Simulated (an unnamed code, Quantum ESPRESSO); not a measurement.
# Cd(0001), 6 layers: vacuum level and surface dipole, part 4 of 6

Aim: the work function of each face of Cd(0001), 6 layers, and how it moves with functional, pseudopotentials and boundary condition.

Quantum ESPRESSO 7.5; plane-wave DFT, PBE, GBRV ultrasoft pseudopotentials; geometry and cross-check by the unnamed code with PAW datasets.

So far. Step 8 (Ground state: open boundaries by the effective …): The upper level is 3.784 eV against 3.786 eV from the periodic run.

**9. Self-consistent run: RPBE, GBRV ultrasoft**

Next, another level on the same atoms.

Level of this step: plane-wave DFT, RPBE, GBRV ultrasoft pseudopotentials made under PBE (Quantum ESPRESSO 7.5). input_dft overrides the functional of the files.

The input, gbrv-rpbe.in:

```
&control
  prefix = 'gbrv-rpbe'
  outdir = './out'
  pseudo_dir = './pseudo'
  calculation = 'scf'
  tprnfor = .true.
/
&system
  ibrav = 0
  nat = 6
  ntyp = 1
  ecutwfc = 40
  ecutrho = 200
  input_dft = 'rpbe'
  occupations = 'smearing'
  smearing = 'mv'
  degauss = 0.02
/
&electrons
  conv_thr = 1e-07
  mixing_beta = 0.4
  electron_maxstep = 120
  mixing_mode = 'local-TF'
/
ATOMIC_SPECIES
  Cd  112.4140  cd_pbe_v1.uspp.F.UPF
CELL_PARAMETERS angstrom
  2.98000000001292 0.00000000000000 0.00000000000000
  1.49000000000646 2.58075570328881 0.00000000000000
  0.00000000000000 0.00000000000000 30.05070000000000
ATOMIC_POSITIONS crystal
  Cd  0.666666666667 0.666666666667 0.257341309418
  Cd  -0.000000000000 0.000000000000 0.354467647103
  Cd  0.666666666667 0.666666666667 0.453243352100
  Cd  0.000000000000 0.000000000000 0.546756647900
  Cd  0.666666666667 0.666666666667 0.645532352976
  Cd  -0.000000000000 0.000000000000 0.742658679315
K_POINTS automatic
  12 12 1 0 0 0
```

Run with:

```bash
$ OMP_NUM_THREADS=1 mpirun -n 4 pw.x -nk 4 -in gbrv-rpbe.in > gbrv-rpbe.out
```

Log:

```text
[banner, memory and clock lines left out]
Program PWSCF v.7.5 starts
[citation notice left out]

[...]
Message from routine setup:
[...]
bravais-lattice index     =            0
     lattice parameter (alat)  =       5.6314  a.u.
     unit-cell volume          =    1559.6040 (a.u.)^3
     number of atoms/cell      =            6
     number of atomic types    =            1
     number of electrons       =        72.00
     number of Kohn-Sham states=           43
     kinetic-energy cutoff     =      40.0000  Ry
     charge density cutoff     =     200.0000  Ry
     scf convergence threshold =      1.0E-07
     mixing beta               =       0.4000
     number of iterations used =            8  local-TF  mixing
     Exchange-correlation= RPBE
                           (   1   4  44   4   0   0   0)

[...]
PseudoPot. # 1 for Cd read from file:
     ./pseudo/cd_pbe_v1.uspp.F.UPF
     Pseudo is Ultrasoft + core correction, Zval = 12.0
     Generated by new atomic code, or converted to UPF format
     Using radial grid of  889 points,  6 beta functions with:
                l(1) =   0
                l(2) =   0
                l(3) =   1
                l(4) =   1
                l(5) =   2
                l(6) =   2
     Q(r) pseudized with  6 coefficients,  rinner =    1.000   1.000   1.000
                                                       1.000   1.000

     atomic species   valence    mass     pseudopotential
     Cd               12.00   112.41400     Cd( 1.00)

     12 Sym. Ops., with inversion, found ( 6 have fractional translation)

[...]
number of k points=    19  Marzari-Vanderbilt smearing, width (Ry)=  0.0200
[...]
Dense  grid:    74607 G-vectors     FFT dimensions: (  27,  27, 256)

     Smooth grid:    53437 G-vectors     FFT dimensions: (  24,  24, 240)

     Check: negative core charge=   -0.000001

     Initial potential from superposition of free atoms

     starting charge      68.9998, renormalised to      72.0000

     negative rho (up, down):  1.373E-01 0.000E+00
     Starting wfcs are   54 randomized atomic wfcs

     Self-consistent Calculation

     iteration #  1     ecut=    40.00 Ry     beta= 0.40
     Davidson diagonalization with overlap
     ethr =  1.00E-02,  avg # of iterations =  4.3

     negative rho (up, down):  1.333E-01 0.000E+00

     total energy              =    -688.83217360 Ry
     estimated scf accuracy    <       0.89922623 Ry

     iteration #  2     ecut=    40.00 Ry     beta= 0.40
[...]
negative rho (up, down):  1.397E-01 0.000E+00

[...]
total energy              =    -688.71126562 Ry
     estimated scf accuracy    <       0.35543354 Ry

     iteration #  3     ecut=    40.00 Ry     beta= 0.40
[...]
negative rho (up, down):  1.516E-01 0.000E+00

[...]
total energy              =    -688.77918695 Ry
     estimated scf accuracy    <       0.02132875 Ry

     iteration #  4     ecut=    40.00 Ry     beta= 0.40
[...]
negative rho (up, down):  1.718E-01 0.000E+00

[...]
total energy              =    -688.77919377 Ry
     estimated scf accuracy    <       0.00991606 Ry

     iteration #  5     ecut=    40.00 Ry     beta= 0.40
[...]
negative rho (up, down):  1.569E-01 0.000E+00

[...]
total energy              =    -688.77821905 Ry
     estimated scf accuracy    <       0.00841863 Ry

     iteration #  6     ecut=    40.00 Ry     beta= 0.40
[...]
negative rho (up, down):  1.477E-01 0.000E+00

[...]
total energy              =    -688.77875384 Ry
     estimated scf accuracy    <       0.00277555 Ry

[...]
iteration # 11     ecut=    40.00 Ry     beta= 0.40
[...]
negative rho (up, down):  1.347E-01 0.000E+00

[...]
total energy              =    -688.77856858 Ry
     estimated scf accuracy    <       0.00001485 Ry

     iteration # 12     ecut=    40.00 Ry     beta= 0.40
[...]
negative rho (up, down):  1.346E-01 0.000E+00

[...]
total energy              =    -688.77856574 Ry
     estimated scf accuracy    <       0.00000667 Ry

     iteration # 13     ecut=    40.00 Ry     beta= 0.40
[...]
negative rho (up, down):  1.346E-01 0.000E+00

[...]
total energy              =    -688.77856706 Ry
     estimated scf accuracy    <       0.00000023 Ry

     iteration # 14     ecut=    40.00 Ry     beta= 0.40
[...]
negative rho (up, down):  1.346E-01 0.000E+00

[...]
End of self-consistent calculation

          k = 0.0000 0.0000 0.0000 (  6703 PWs)   bands (ev):

    -4.8681  -4.7569  -4.6955  -4.6751  -4.5605  -4.5598  -4.2926  -4.2926
    -4.2688  -4.2688  -4.1703  -4.1703  -4.1696  -4.1696  -4.0495  -4.0495
    -4.0495  -4.0495  -3.7208  -3.7208  -3.6130  -3.6130  -3.5517  -3.5517
    -3.5359  -3.5359  -3.5182  -3.4243  -3.4243  -3.4239  -3.4239  -2.9929
    -2.4649  -1.4602  -0.4376   0.8481   2.6224   4.2299   5.8894   7.5800
     8.0335   8.9570   9.1052

          k = 0.0000 0.0962 0.0000 (  6679 PWs)   bands (ev):

    -4.7983  -4.6872  -4.6262  -4.6080  -4.4927  -4.4924  -4.3186  -4.2938
    -4.2305  -4.2080  -4.1964  -4.1949  -4.1088  -4.1081  -4.0751  -4.0750
    -3.9882  -3.9882  -3.7884  -3.7383  -3.7104  -3.6280  -3.6243  -3.6160
    -3.5635  -3.5427  -3.5128  -3.5069  -3.4310  -3.4304  -3.3376  -2.8163
    -2.2820  -1.2852  -0.2729   0.9815   2.8607   4.4244   6.0688   7.7395
     8.1927   9.1224   9.2648

[...]
the Fermi energy is     5.1089 ev

!    total energy              =    -688.77856745 Ry
     estimated scf accuracy    <       0.00000004 Ry
     smearing contrib. (-TS)   =      -0.00092251 Ry
     internal energy E=F+TS    =    -688.77764495 Ry

     The total energy is F=E-TS. E is the sum of the following terms:
     one-electron contribution =   -4164.74497316 Ry
     hartree contribution      =    2138.37517637 Ry
     xc contribution           =    -236.73297121 Ry
     ewald contribution        =    1574.32512305 Ry

     convergence has been achieved in  14 iterations

     negative rho (up, down):  1.346E-01 0.000E+00

     Forces acting on atoms (cartesian axes, Ry/au):

     atom    1 type  1   force =     0.00000000   -0.00000000   -0.00391750
     atom    2 type  1   force =     0.00000000    0.00000000   -0.00004494
     atom    3 type  1   force =     0.00000000   -0.00000000   -0.00587765
     atom    4 type  1   force =    -0.00000000   -0.00000000    0.00587765
     atom    5 type  1   force =    -0.00000000   -0.00000000    0.00004494
     atom    6 type  1   force =    -0.00000000    0.00000000    0.00391750

     Total force =     0.009990     Total SCF correction =     0.000416

[...]
```

Numbers from this step:

| Quantity | Value |
| --- | --- |
| free energy | -9371.3098 eV |
| Fermi energy | 5.109 eV |

**10. Electrostatic potential**

The input, gbrv-rpbe.pot.in:

```
&inputpp
  prefix = 'gbrv-rpbe'
  outdir = './out'
  filplot = 'gbrv-rpbe.pot.dat'
  plot_num = 11
/
```

Run with:

```bash
$ OMP_NUM_THREADS=1 mpirun -n 4 pp.x -in gbrv-rpbe.pot.in > gbrv-rpbe.pot.out
```

This step gave:

- work function of the upper face: 3.620 eV
- slope of the potential above: 8.49e-4 eV/Å
- upper vacuum line continued to the top atoms, over the Fermi level: 3.616 eV
- work function of the lower face: 3.620 eV
- slope of the potential below: -5.40e-4 eV/Å
- lower vacuum line continued to the bottom atoms, over the Fermi level: 3.617 eV

The upper face goes from 3.786 eV (PBE, GBRV) to 3.620 eV, a change of -0.166 eV.

**11. Self-consistent run: PBEsol, GBRV ultrasoft**

Level of this step: plane-wave DFT, PBEsol, GBRV ultrasoft pseudopotentials (Quantum ESPRESSO 7.5).

gbrv-pbesol.in, as its differences from the input of step 9:

```diff
@@ -1,3 +1,3 @@
 &control
-  prefix = 'gbrv-rpbe'
+  prefix = 'gbrv-pbesol'
   outdir = './out'
@@ -13,3 +13,2 @@
   ecutrho = 200
-  input_dft = 'rpbe'
   occupations = 'smearing'
@@ -25,3 +24,3 @@
 ATOMIC_SPECIES
-  Cd  112.4140  cd_pbe_v1.uspp.F.UPF
+  Cd  112.4140  cd_pbesol_v1.uspp.F.UPF
 CELL_PARAMETERS angstrom
```

Run with:

```bash
$ OMP_NUM_THREADS=1 mpirun -n 4 pw.x -nk 4 -in gbrv-pbesol.in > gbrv-pbesol.out
```

Log:

```text
[banner, memory and clock lines left out]
Program PWSCF v.7.5 starts
[citation notice left out]

[...]
Message from routine setup:
[...]
bravais-lattice index     =            0
     lattice parameter (alat)  =       5.6314  a.u.
     unit-cell volume          =    1559.6040 (a.u.)^3
     number of atoms/cell      =            6
     number of atomic types    =            1
     number of electrons       =        72.00
     number of Kohn-Sham states=           43
     kinetic-energy cutoff     =      40.0000  Ry
     charge density cutoff     =     200.0000  Ry
     scf convergence threshold =      1.0E-07
     mixing beta               =       0.4000
     number of iterations used =            8  local-TF  mixing
     Exchange-correlation= SLA  PW   PSX  PSC
                           (   1   4  10   8   0   0   0)

[...]
PseudoPot. # 1 for Cd read from file:
     ./pseudo/cd_pbesol_v1.uspp.F.UPF
     Pseudo is Ultrasoft + core correction, Zval = 12.0
     Generated by new atomic code, or converted to UPF format
     Using radial grid of  889 points,  6 beta functions with:
                l(1) =   0
                l(2) =   0
                l(3) =   1
                l(4) =   1
                l(5) =   2
                l(6) =   2
     Q(r) pseudized with  6 coefficients,  rinner =    1.000   1.000   1.000
                                                       1.000   1.000

     atomic species   valence    mass     pseudopotential
     Cd               12.00   112.41400     Cd( 1.00)

     12 Sym. Ops., with inversion, found ( 6 have fractional translation)

[...]
number of k points=    19  Marzari-Vanderbilt smearing, width (Ry)=  0.0200
[...]
Dense  grid:    74607 G-vectors     FFT dimensions: (  27,  27, 256)

     Smooth grid:    53437 G-vectors     FFT dimensions: (  24,  24, 240)

     Check: negative core charge=   -0.000001

     Initial potential from superposition of free atoms

     starting charge      68.9998, renormalised to      72.0000

     negative rho (up, down):  1.318E-01 0.000E+00
     Starting wfcs are   54 randomized atomic wfcs

     Self-consistent Calculation

     iteration #  1     ecut=    40.00 Ry     beta= 0.40
     Davidson diagonalization with overlap
     ethr =  1.00E-02,  avg # of iterations =  4.2

     negative rho (up, down):  1.271E-01 0.000E+00

     total energy              =    -686.96431156 Ry
     estimated scf accuracy    <       1.03693017 Ry

     iteration #  2     ecut=    40.00 Ry     beta= 0.40
[...]
negative rho (up, down):  1.334E-01 0.000E+00

[...]
total energy              =    -686.80091262 Ry
     estimated scf accuracy    <       0.40499762 Ry

     iteration #  3     ecut=    40.00 Ry     beta= 0.40
[...]
negative rho (up, down):  1.462E-01 0.000E+00

[...]
total energy              =    -686.88566402 Ry
     estimated scf accuracy    <       0.01962797 Ry

     iteration #  4     ecut=    40.00 Ry     beta= 0.40
[...]
negative rho (up, down):  1.672E-01 0.000E+00

[...]
total energy              =    -686.88623553 Ry
     estimated scf accuracy    <       0.00942751 Ry

     iteration #  5     ecut=    40.00 Ry     beta= 0.40
[...]
negative rho (up, down):  1.523E-01 0.000E+00

[...]
total energy              =    -686.88446140 Ry
     estimated scf accuracy    <       0.00797270 Ry

     iteration #  6     ecut=    40.00 Ry     beta= 0.40
[...]
negative rho (up, down):  1.412E-01 0.000E+00

[...]
total energy              =    -686.88434841 Ry
     estimated scf accuracy    <       0.00390367 Ry

[...]
iteration # 11     ecut=    40.00 Ry     beta= 0.40
[...]
negative rho (up, down):  1.287E-01 0.000E+00

[...]
total energy              =    -686.88462482 Ry
     estimated scf accuracy    <       0.00002734 Ry

     iteration # 12     ecut=    40.00 Ry     beta= 0.40
[...]
negative rho (up, down):  1.286E-01 0.000E+00

[...]
total energy              =    -686.88463261 Ry
     estimated scf accuracy    <       0.00000024 Ry

     iteration # 13     ecut=    40.00 Ry     beta= 0.40
[...]
negative rho (up, down):  1.286E-01 0.000E+00

[...]
total energy              =    -686.88463298 Ry
     estimated scf accuracy    <       0.00000070 Ry

     iteration # 14     ecut=    40.00 Ry     beta= 0.40
[...]
negative rho (up, down):  1.286E-01 0.000E+00

[...]
End of self-consistent calculation

          k = 0.0000 0.0000 0.0000 (  6703 PWs)   bands (ev):

    -5.0750  -4.9644  -4.9055  -4.8831  -4.7764  -4.7753  -4.4761  -4.4761
    -4.4519  -4.4519  -4.3569  -4.3569  -4.3561  -4.3561  -4.2484  -4.2484
    -4.2484  -4.2484  -3.8898  -3.8898  -3.8407  -3.7816  -3.7816  -3.7233
    -3.7233  -3.7055  -3.7055  -3.6021  -3.6021  -3.6016  -3.6016  -3.3180
    -2.7898  -1.7834  -0.7587   0.5302   2.3035   3.9145   5.5890   7.3868
     8.0233   8.8883   8.9987

          k = 0.0000 0.0962 0.0000 (  6679 PWs)   bands (ev):

    -5.0024  -4.8909  -4.8326  -4.8110  -4.7043  -4.7036  -4.5028  -4.4775
    -4.4130  -4.3902  -4.3837  -4.3820  -4.2945  -4.2937  -4.2744  -4.2743
    -4.1862  -4.1861  -3.9623  -3.9078  -3.8971  -3.8037  -3.7936  -3.7919
    -3.7356  -3.7156  -3.7124  -3.6913  -3.6274  -3.6087  -3.6079  -3.1375
    -2.6042  -1.6079  -0.5942   0.6621   2.5437   4.1096   5.7692   7.5476
     8.1821   9.0524   9.1587

[...]
the Fermi energy is     4.7863 ev

!    total energy              =    -686.88463316 Ry
     estimated scf accuracy    <          7.8E-09 Ry
     smearing contrib. (-TS)   =      -0.00096579 Ry
     internal energy E=F+TS    =    -686.88366736 Ry

     The total energy is F=E-TS. E is the sum of the following terms:
     one-electron contribution =   -4164.82569457 Ry
     hartree contribution      =    2137.66190989 Ry
     xc contribution           =    -234.04500573 Ry
     ewald contribution        =    1574.32512305 Ry

     convergence has been achieved in  14 iterations

     negative rho (up, down):  1.286E-01 0.000E+00

     Forces acting on atoms (cartesian axes, Ry/au):

     atom    1 type  1   force =     0.00000000   -0.00000000    0.00560389
     atom    2 type  1   force =     0.00000000    0.00000000   -0.00054923
     atom    3 type  1   force =     0.00000000    0.00000000   -0.00399120
     atom    4 type  1   force =     0.00000000    0.00000000    0.00399120
     atom    5 type  1   force =     0.00000000   -0.00000000    0.00054923
     atom    6 type  1   force =     0.00000000   -0.00000000   -0.00560389

     Total force =     0.009761     Total SCF correction =     0.000218

[...]
```

Numbers from this step:

```
free energy  : -9345.5415 eV
Fermi energy : 4.786 eV
```

**12. Electrostatic potential**

The input, gbrv-pbesol.pot.in:

```
&inputpp
  prefix = 'gbrv-pbesol'
  outdir = './out'
  filplot = 'gbrv-pbesol.pot.dat'
  plot_num = 11
/
```

Run with:

```bash
$ OMP_NUM_THREADS=1 mpirun -n 4 pp.x -in gbrv-pbesol.pot.in > gbrv-pbesol.pot.out
```

Numbers from this step:

| Quantity | Value |
| --- | --- |
| work function of the upper face | 3.898 eV |
| slope of the potential above | 6.03e-4 eV/Å |
| upper vacuum line continued to the top atoms, over the Fermi level | 3.895 eV |
| work function of the lower face | 3.898 eV |
| slope of the potential below | -3.78e-4 eV/Å |
| lower vacuum line continued to the bottom atoms, over the Fermi level | 3.896 eV |

The upper face goes from 3.786 eV (PBE, GBRV) to 3.898 eV, a change of +0.112 eV.

(Continued in part 5 of 6.)

[Logs are printed without paths, hosts, clocks, repeated set-up lines and the standing remarks that a program may print on its own settings, such as how far it seeks lower states.]

[Hosts, paths, dates, database ids (printed as entryN), source tags and the programs' standing remarks are cut or masked in the printed files.]

[Maps of the electrostatic potential energy from the unnamed code leave out the sawtooth potential of an applied field or a dipole correction, so their vacuum need not be flat; planar profiles and work functions include it.]
